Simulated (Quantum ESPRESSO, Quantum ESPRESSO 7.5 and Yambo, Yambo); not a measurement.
# Excitons of WSe2: kernels and approximations

Aim: the absorption spectrum of WSe2 with electron-hole interaction, and what each part of the kernel does.

Main program and level: Quantum ESPRESSO 7.5 and Yambo 5.3.0; PBE and many-body steps on it, plane waves.

**1. The starting structure**

The cell holds 3 atoms: 1 W and 2 Se. Its edges and angles: a = 3.322 Å, b = 3.322 Å, c = 16.000 Å, α = 90.0°, β = 90.0°, γ = 120.0°. Vacuum lies along c.

The structure was relaxed with PBE. The runs that relaxed it are not among those shown. Spin-orbit coupling is left out unless a step names it.

**2. Empty states on the mesh, 6×6×1 mesh, 102 bands**

This step: Quantum ESPRESSO 7.5; DFT, PBE, plane waves, norm-conserving pseudopotentials.

The sums over transitions need many empty states on a uniform mesh; this step solves for them.

The input, pw.in:

```
&control
  calculation = 'nscf'
  prefix = 'x'
  outdir = 'o'
  pseudo_dir = 'pseudo'
/
&system
  ibrav = 0
  nat = 3
  ntyp = 2
  ecutwfc = 104.0
  nbnd = 102
  force_symmorphic = .true.
/
&electrons
  conv_thr = 1e-9
  electron_maxstep = 80
  diago_full_acc = .true.
  diago_thr_init = 5e-6
/
ATOMIC_SPECIES
  W 183.84 W.upf
  Se 78.971 Se.upf
CELL_PARAMETERS angstrom
  3.3222559207 -0.0000000002 0.0000000000
  -1.6611279602 2.8771580253 0.0000000000
  0.0000000000 0.0000000000 16.0000000000
ATOMIC_POSITIONS crystal
  W 0.3333333333 0.6666666667 0.5000000000
  Se 0.6666666667 0.3333333333 0.6049054918
  Se 0.6666666667 0.3333333333 0.3950945082
K_POINTS automatic
  6 6 1 0 0 0
```

The run is started by

```
OMP_NUM_THREADS=1 mpirun -n 8 pw.x -nk 4 -in pw.in > pw.out
```

The log of the run:

```text
Program PWSCF v.7.5 starts

     This program is part of the open-source Quantum ESPRESSO suite
     for quantum simulation of materials; please cite
         "P. Giannozzi et al., J. Phys.:Condens. Matter 21 395502 (2009);
         "P. Giannozzi et al., J. Phys.:Condens. Matter 29 465901 (2017);
         "P. Giannozzi et al., J. Chem. Phys. 152 154105 (2020);
     in publications or presentations arising from this work. More details at

     Atomic positions and unit cell read from directory:
     o/x.save/

     Message from routine setup:
[...]
29.4519  29.5131  29.5270  30.2912  30.5171  30.5735  31.0525  31.2068
    31.6869  31.9543  32.6840  32.7152  32.9301  33.6009  33.7085  33.7964
    33.9029  34.8369  35.2598  35.5557  35.6648  36.4219

          k =-0.0000-0.5774 0.0000 ( 18536 PWs)   bands (ev):

     [... further k-points ...]

     highest occupied, lowest unoccupied level (ev):     2.3671    3.9104

     XML data file, pseudopotentials, collected wavefunctions

=------------------------------------------------------------------------------=
   JOB DONE.
=------------------------------------------------------------------------------=
```

The job ended after 22 s (8 MPI ranks of Arm Neoverse V1, shared host; peak memory 1.2 GiB).

Numbers from this step:

* gap: 1.543 eV
* k of the valence top: 0.3333, 0.3333, 0
* k of the conduction bottom: 0.3333, 0.3333, 0
* least direct gap: 1.543 eV
* k points computed: 7
* lowest point of the top converged band, above the valence top: 31.69 eV

On this mesh the gap is 1.543 eV.

The density comes from a self-consistent run that is not shown.

**3. Conversion and set-up**

This step: Yambo 5.3.0; conversion and set-up on PBE, plane waves, norm-conserving pseudopotentials.

The states are converted to the many-body program's format and the q mesh is built.

The run is started by

```
(cd o/x.save; p2y > p2y.log; mv SAVE ../..); yambo > setup.log
```

The log of the run:

```text
 Yambo, version 5.3.0

 [02] CORE Variables Setup
 =========================

  [02.01] Unit cells
  ==================

  Cell kind             :  HCP
  Atoms in the cell     :  W  Se
  number of W  atoms    :  1
  number of Se atoms    :  2

  List of atomic masses
  Mass of W     :  183.8400
  Mass of Se    :  78.97100

  List of atomic coordinates    : [cc]
  W1       : -0.12494E-09   3.6247       15.118      order 1
  Se1       :   3.13908   1.81235  18.28969  order 2
  Se2       :   3.13908   1.81235  11.94593  order 3

[...]
BZ  Q-points                                      :   36

 K/Q-points units:
 rlu = crystal or reduced units; cc = cartesian coordinates; iku = interal k-units

 Q [1]          [rlu]:  0.000000  0.000000  0.000000
 Q [2]          [rlu]: -0.22416E-16  0.16667       0.0000
 Q [3]          [rlu]: -0.44832E-16  0.33333       0.0000
 Q [4]          [rlu]:  0.67248E-16 -0.50000       0.0000
 Q [5]          [rlu]:  0.166667  0.166667  0.000000
 Q [6]          [rlu]:  0.166667  0.333333  0.000000
 Q [7]          [rlu]:  0.333333  0.333333  0.000000

  [03.01] X indexes
  =================

   [03.01.01] Sigma indexes
   ========================

 [06] Game Over & Game summary
```

**4. Screening and self-energy, 6×6×1 mesh, 102 bands, screening to 108.8 eV**

Now the one-shot GW correction: screening in the RPA, then the self-energy of the levels asked for.

This step: G0W0 on PBE, plane waves, norm-conserving pseudopotentials.

The input, gw1.in:

```
HF_and_locXC
gw0
dyson
ppa
em1d
rim_cut
rim_w
RandQpts= 3000000
RandGvec= 100 RL
CUTGeo= "slab z"
RandGvecW= 9 RL
EXXRLvcs= 104 Ry
VXCRLvcs= 416 Ry
Chimod= "HARTREE"
% BndsRnXp
 1 | 102 |
%
NGsBlkXp= 8 Ry
% LongDrXp
 1 | 1 | 0 |
%
% GbndRnge
 1 | 102 |
%
DysSolver= "n"
ExtendOut
PPAPntXp= 27.21138 eV
% QPkrange
 7 | 7 | 30 | 33 |
 1 | 1 | 30 | 33 |
%
```

The run is started by

```
OMP_NUM_THREADS=2 mpirun -n 4 yambo -F gw1.in -J gw1 -C gw1 > gw1.log
```

The log of the run:

```text
 Yambo, version 5.3.0

 [02] CORE Variables Setup
 =========================

  [... cell, symmetries and grids as in the set-up ...]

  [02.05] Energies & Occupations
  ==============================

  [X] === General ===
  [X] Electronic Temperature                        :  0.000000  0.000000 [eV K]
  [X] Bosonic    Temperature                        :  0.000000  0.000000 [eV K]
  [X] Finite Temperature mode                       : no
  [X] El. density                                   :  0.40539E+24 [cm-3]
[...]
QP @ state[ 1 ] b range                          :   30   33
  QP @ state[ 2 ] K range                          :   7   7
  QP @ state[ 2 ] b range                          :   30   33
  GF energies kind                                 : Perdew, Burke & Ernzerhof(X)+Perdew, Burke & Ernzerhof(C)
  GF WF`s kind                                     : Perdew, Burke & Ernzerhof(X)+Perdew, Burke & Ernzerhof(C)
  Xs energies kind                                 : Perdew, Burke & Ernzerhof(X)+Perdew, Burke & Ernzerhof(C)
  Xs WF`s kind                                     : Perdew, Burke & Ernzerhof(X)+Perdew, Burke & Ernzerhof(C)

 [14] Game Over & Game summary
```

Numbers from this step:

```yaml
g0w0_gap_on_the_points_computed: 2.446 eV
starting_gap_on_the_mesh: 1.543 eV
k_of_the_valence_top: 0.3333, 0.3333, 0
k_of_the_conduction_bottom: 0.3333, 0.3333, 0
least_direct_g0w0_gap_on_the_computed_points: 2.446 eV
```

The gap on the mesh goes from 1.54 eV to 2.45 eV, a correction of +0.90 eV.

The gap opens by 0.903 eV; the next steps shift the empty bands rigidly by 0.903 eV.

**5. Empty states on the mesh, 6×6×1 mesh, 49 bands**

This step: Quantum ESPRESSO 7.5; DFT, PBE, plane waves, norm-conserving pseudopotentials.

pw.in: that of step 2 with these lines changed.

```diff
@@ -11,3 +11,3 @@
   ecutwfc = 104.0
-  nbnd = 102
+  nbnd = 49
   force_symmorphic = .true.
```

The run is started by

```
OMP_NUM_THREADS=1 mpirun -n 8 pw.x -nk 4 -in pw.in > pw.out
```

The log of the run:

```text
[banner, memory and clock lines left out]
Program PWSCF v.7.5 starts

     Atomic positions and unit cell read from directory:
     o/x.save/

     Message from routine setup:
     using ibrav=0 with symmetry is DISCOURAGED, use correct ibrav instead

     bravais-lattice index     =            0
     lattice parameter (alat)  =       6.2782  a.u.
     unit-cell volume          =    1032.0801 (a.u.)^3
     number of atoms/cell      =            3
     number of atomic types    =            2
     number of electrons       =        62.00
[...]
-205.5206-205.5206-145.0171-145.0171-145.0171-145.0171-144.9735-144.9735
[...]
16.3736

          k = 0.0000 0.3849 0.0000 ( 18462 PWs)   bands (ev):

  -205.5206-205.5206-145.0172-145.0172-145.0171-145.0171-144.9735-144.9735
[...]
4.6052   5.5394   6.5064   8.1321   8.6044   8.8775   9.6026  10.1677
    11.3497  11.8055  13.1682  13.2582  14.0624  14.2187  15.1214  15.4464
    15.5721

          k =-0.0000-0.5774 0.0000 ( 18536 PWs)   bands (ev):

     [... further k-points ...]

     highest occupied, lowest unoccupied level (ev):     2.3671    3.9104

     XML data file, pseudopotentials, collected wavefunctions
```

The job ended after 8 s (8 MPI ranks; peak memory 0.85 GiB).

This step gave:

```yaml
gap: 1.543 eV
k_of_the_valence_top: 0.3333, 0.3333, 0
k_of_the_conduction_bottom: 0.3333, 0.3333, 0
least_direct_gap: 1.543 eV
k_points_computed: 7
lowest_point_of_the_top_converged_band_above_the_valence_top: 12.55 eV
```

On this mesh the gap is 1.543 eV.

**6. Conversion and set-up**

This step: Yambo 5.3.0; conversion and set-up on PBE, plane waves, norm-conserving pseudopotentials.

The run is started by

```
(cd o/x.save; p2y > p2y.log; mv SAVE ../..); yambo > setup.log
```

The log of the run:

```text
 Yambo, version 5.3.0

 [02] CORE Variables Setup
 =========================

  [02.01] Unit cells
  ==================

  Cell kind             :  HCP
  Atoms in the cell     :  W  Se
  number of W  atoms    :  1
  number of Se atoms    :  2

  List of atomic masses
  Mass of W     :  183.8400
  Mass of Se    :  78.97100

  List of atomic coordinates    : [cc]
  W1       : -0.12494E-09   3.6247       15.118      order 1
  Se1       :   3.13908   1.81235  18.28969  order 2
  Se2       :   3.13908   1.81235  11.94593  order 3

[...]
BZ  Q-points                                      :   36

 K/Q-points units:
 rlu = crystal or reduced units; cc = cartesian coordinates; iku = interal k-units

 Q [1]          [rlu]:  0.000000  0.000000  0.000000
 Q [2]          [rlu]: -0.22416E-16  0.16667       0.0000
 Q [3]          [rlu]: -0.44832E-16  0.33333       0.0000
 Q [4]          [rlu]:  0.67248E-16 -0.50000       0.0000
 Q [5]          [rlu]:  0.166667  0.166667  0.000000
 Q [6]          [rlu]:  0.166667  0.333333  0.000000
 Q [7]          [rlu]:  0.333333  0.333333  0.000000

  [03.01] X indexes
  =================

   [03.01.01] Sigma indexes
   ========================

 [06] Game Over & Game summary
```

(Part 1 of 5 ends here.)

[Paths, hosts, dates, memory and timing lines, banners, echoed tables and standing remarks are left out of the program output.]

[Logs are printed without paths, hosts, clocks, repeated set-up lines and the standing remarks that a program may print on its own settings, such as how far it seeks lower states.]

[Runs of the session that timed out or met a known fault of the program may be left out.]

[Hosts, paths, dates, database ids (printed as entryN), source tags and the programs' standing remarks are cut or masked in the printed files.]
